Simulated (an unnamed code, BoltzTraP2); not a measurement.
# Band extrema and thermoelectric coefficients of Sr2TeO (invented, alpha-NaFeO2 type), part 3 of 3

Wanted: the gap, valleys, effective masses and constant-relaxation-time transport of Sr2TeO (invented, alpha-NaFeO2 type).

unnamed code; DFT PBEsol, scalar-relativistic, plane waves, PAW.

So far, gap on the ground-state mesh (eV): step 2 (a first look on a coarse mesh) 1.49; step 3 (rough relaxation) 0.883; step 4 (relaxing the structure) 0.879; step 5 (tighter thresholds) 0.877. Also hole density-of-states mass at 300 K (m_e): step 8 (transport from the interpolated bands) 1.26.

### Step 9. BoltzTraP2

BoltzTraP2 reads the same dense bands, as an independent check.

This step: DFT PBEsol, scalar-relativistic, plane waves, PAW; rigid bands, constant relaxation time (BoltzTraP2 26.3.1).

Started as:

```console
$ btp2 -vv -n 2 interpolate -m 10 -e -0.2 -E 0.2 boltztrap.boltztrap
$ btp2 -vv -n 2 integrate interpolation.bt2 300:801:250
```

Numbers of over 12 decimals in the logs are rounded to 6 here.

The program printed:

```text
[... loader messages cut ...]
INFO    │ successfully loaded a VASP calculation
INFO    │ Fermi energy: 0.347330
INFO    │ Number of independent second-order linear response tensors: 2
INFO    │ Nvalence (before BANDANA) = 42.0
INFO    │ BANDANA output
INFO    │ 15 0.184046 0.214641 True
INFO    │ 16 0.210534 0.225295 True
INFO    │ 17 0.220080 0.232644 True
INFO    │ 18 0.221681 0.271562 True
INFO    │ 19 0.245003 0.331893 True
INFO    │ 20 0.251599 0.331893 True
INFO    │ 21 0.362770 0.422480 True
INFO    │ 22 0.413108 0.461147 True
INFO    │ 23 0.438249 0.479188 True
INFO    │ 24 0.446882 0.505894 True
INFO    │ 25 0.459814 0.521425 True
INFO    │ 26 0.493448 0.544318 True
INFO    │ 27 0.494824 0.566494 True
INFO    │ 28 0.510923 0.576924 True
INFO    │ 29 0.519031 0.585482 True
INFO    │ 30 0.519961 0.604111 True
INFO    │ Nvalence (after BANDANA chops off low and high lying bands) = 12.0
INFO    │ there are 580 irreducible k points in the input
INFO    │ 5800 irreducible k points have been requested
INFO    │ 12 unique rotations
INFO    │ 69600 total k points in the sphere
INFO    │ 6037 irreducible k points have been generated
INFO    │ the interpolation took 1.94 s
INFO    │ about to save the results to <dir>
INFO    │ saving the results took 0.478 s
INFO    │ successfully loaded a BT2 calculation
INFO    │ Fermi energy: 0.347330
INFO    │ sucessfully loaded interpolation.bt2
INFO    │ rebuilding the bands took 4.73 s
INFO    │ computing the DOS took 4.04 s
INFO    │ smoothing the DOS took 0.000645 s
INFO    │ Temperatures: [300. 550. 800.]
INFO    │ Fermi level from DFT: 0.347330
INFO    │ Refined Fermi level: 0.347434
INFO    │ Intrinsic chemical potential for each T: [0.34743448 0.34743448 0.34743448]
INFO    │ Chemical potentials: [0.20759165 0.2080665  0.20854134 0.20901619 0.20949104 0.20996589
INFO    │  ...
INFO    │ computing the FD moments took 0.229 s
INFO    │ trace output file: interpolation.trace
INFO    │ conductivity/seebeck output file: interpolation.condtens
INFO    │ Hall coefficient output file: interpolation.halltens
INFO    │ JSON output file: interpolation.btj
```

Run time: 16 s. Hardware: 2 threads of Intel Xeon Platinum 8488C (Sapphire Rapids), shared host; peak memory 1.8 GiB; 24 s of CPU time.

Resolved: 1.6 or more steps of the interpolation mesh to the thermal or Fermi wavevector, and some 400 points in the thermal shell; interpolated between the rows of .condtens and .halltens to the stated doping; y agrees with x. Transport, by row:

```csv
T (K),"doping (cm^-3, + holes)",mu - E_VBM (eV),S x (uV/K),S z (uV/K),sigma/tau x (1/(Ω m s)),sigma/tau z (1/(Ω m s)),kappa_e/tau x (W/(m K s)),kappa_e/tau z (W/(m K s)),"R_H xyz, B along z (cm³/C)",resolved by the mesh
300,-1.00e21,1.139,-35.8,-41.3,5.95e19,4.73e19,4.26e14,3.41e14,-0.00498,yes
300,-3.00e20,0.9818,-70.9,-74.8,2.06e19,1.47e19,1.38e14,1.02e14,-0.0158,yes
300,-1.00e20,0.9026,-129.4,-131.7,7.23e18,5.05e18,4.47e13,3.17e13,-0.0473,yes
300,-3.00e19,0.8507,-215.1,-217.4,2.22e18,1.54e18,1.29e13,9.08e12,-0.157,yes
300,-1.00e19,0.816,-303.9,-305.6,7.49e17,5.17e17,4.20e12,2.97e12,-0.471,yes
300,-1.00e18,0.7536,-499.7,-501,7.52e16,5.20e16,4.14e11,2.94e11,-4.71,yes
300,1.00e18,0.0923,528.1,506.1,5.35e16,1.34e16,3.06e11,6.04e10,10.6,yes
300,1.00e19,0.0306,331.5,309.7,5.35e17,1.32e17,3.11e12,6.03e11,1.06,yes
300,3.00e19,-0.0026,241.2,219.3,1.60e18,3.84e17,9.54e12,1.79e12,0.352,yes
300,1.00e20,-0.0487,153.3,127.9,5.18e18,1.16e18,3.32e13,5.67e12,0.104,yes
300,3.00e20,-0.1119,94.8,56.4,1.46e19,2.65e18,9.93e13,1.36e13,0.0343,yes
300,1.00e21,-0.2226,50.9,-13.9,4.26e19,3.40e18,2.95e14,2.14e13,0.0106,yes
550,-1.00e21,1.131,-63.9,-72.4,5.84e19,4.70e19,7.24e14,5.93e14,-0.005,yes
550,-3.00e20,0.968,-120.9,-128.5,1.99e19,1.46e19,2.27e14,1.76e14,-0.0161,yes
550,-1.00e20,0.8769,-195.9,-201.8,6.95e18,4.96e18,7.39e13,5.61e13,-0.0477,yes
550,-3.00e19,0.8047,-291.5,-296.9,2.12e18,1.50e18,2.18e13,1.64e13,-0.159,yes
550,-1.00e19,0.7482,-383.7,-388.9,7.12e17,5.02e17,7.21e12,5.42e12,-0.476,yes
550,-1.00e18,0.637,-580.8,-585.9,7.14e16,5.03e16,7.31e11,5.42e11,-4.76,yes
550,1.00e18,0.2178,618.4,569.2,4.98e16,9.83e15,5.51e11,7.03e10,10.5,yes
550,1.00e19,0.1074,421.4,372.6,4.97e17,9.71e16,5.31e12,5.61e11,1.05,yes
550,3.00e19,0.0524,329,279,1.48e18,2.84e17,1.60e13,1.65e12,0.35,yes
550,1.00e20,-0.0145,232.7,178.6,4.85e18,8.69e17,5.31e13,5.18e12,0.105,yes
550,3.00e20,-0.091,155.5,90.6,1.39e19,2.05e18,1.56e14,1.31e13,0.0349,yes
550,1.00e21,-0.2153,86.1,0.7,4.20e19,3.11e18,4.83e14,2.76e13,0.0105,yes
800,-1.00e21,1.118,-89.9,-100.9,5.66e19,4.62e19,9.51e14,8.11e14,-0.00505,yes
800,-3.00e20,0.9449,-160.6,-171.2,1.91e19,1.44e19,2.99e14,2.43e14,-0.0163,yes
800,-1.00e20,0.8378,-242.7,-252.3,6.62e18,4.87e18,9.91e13,7.95e13,-0.0485,yes
800,-3.00e19,0.7429,-341.4,-350.7,2.02e18,1.47e18,2.98e13,2.36e13,-0.161,yes
800,-1.00e19,0.6638,-433.3,-443.4,6.77e17,4.92e17,1.09e13,7.99e12,-0.481,yes
800,-1.00e18,0.5111,-523.1,-610.5,8.11e16,5.58e16,1.00e13,2.20e12,-3.35,yes
800,1.00e18,0.3547,469.2,2.3,6.00e16,1.37e16,1.28e13,5.50e12,6.38,yes
800,1.00e19,0.2025,473.6,394.4,4.66e17,7.13e16,8.38e12,1.47e12,1.05,yes
800,3.00e19,0.1247,382.7,311.5,1.39e18,2.08e17,2.09e13,1.67e12,0.351,yes
800,1.00e20,0.0345,283.1,210,4.58e18,6.43e17,6.79e13,4.35e12,0.105,yes
800,3.00e20,-0.0605,197.8,117.7,1.33e19,1.58e18,2.00e14,1.15e13,0.035,yes
800,1.00e21,-0.2025,115.4,20.4,4.11e19,2.75e18,6.45e14,2.88e13,0.0104,yes
```

Where its mesh resolves the carriers it lies within 2 µV/K of the own sums, in the mean over directions.

### Step 10. Outcome

| Item | Value |
| --- | --- |
| gap | 0.840 eV, indirect |
| valence-band maximum | Γ |
| conduction-band minimum | F |
| electron masses (mₑ) | 0.231, 0.387, 1.48 |
| electron valleys | 3 |
| hole masses along [100], from the top branch down (mₑ) | 0.807, 0.161 |
| hole masses along [001], from the top branch down (mₑ) | 1.62, 1.62 |
| Seebeck coefficient at 300 K, n-type 1e19 cm⁻³ (x, y, z) | -305, -305, -307 µV/K |
| Seebeck coefficient at 300 K, p-type 1e19 cm⁻³ (x, y, z) | 332, 332, 311 µV/K |

Sr2TeO (invented, alpha-NaFeO2 type) has an indirect gap of 0.84 eV at this level, from Γ to F, with conductivity masses of 0.40 mₑ (from the curvature) for electrons and 0.7 mₑ (thermal average) for holes. The conduction valley is strongly anisotropic: its heaviest mass is 6.4 times its lightest. A second conduction valley lies only 0.195 eV higher and fills at high doping or temperature. The valence top is 2-fold degenerate, so holes have several branches whose masses depend on direction. At 1e20 cm⁻³ and 300 K the power factor over τ is larger for electrons, by a factor of 1.2; equal relaxation times are assumed, which favours heavy bands. At low doping and high temperature, carriers excited across this gap cut the Seebeck coefficient and raise the Lorenz number. BoltzTraP2 and the finer own interpolation differ by 1 µV/K in the median over 12 shared points, 1 at most. Between 1e17 and 1e18 cm⁻³ the Seebeck coefficient of holes falls by 198 µV/K, the (k/e) ln 10 = 198 µV/K a decade of a non-degenerate gas. Semilocal functionals usually give gaps that are too small, and light masses that are too light along with them. Spin–orbit coupling is left out, which can shift and split bands of the heavier elements. The structure was built on a prototype and is not known to exist; its stability against other structures was not tested. Heavy hole masses rest on level differences of a few meV, which the changing plane-wave count disturbs at this cutoff; they can be off by a quarter.

[Launcher and loader lines and one remark on files are left out of these logs.]

[Logs are printed without paths, hosts, clocks, repeated set-up lines and the standing remarks that a program may print on its own settings, such as how far it seeks lower states.]

[Hosts, paths, dates, database ids (printed as entryN), source tags and the programs' standing remarks are cut or masked in the printed files.]
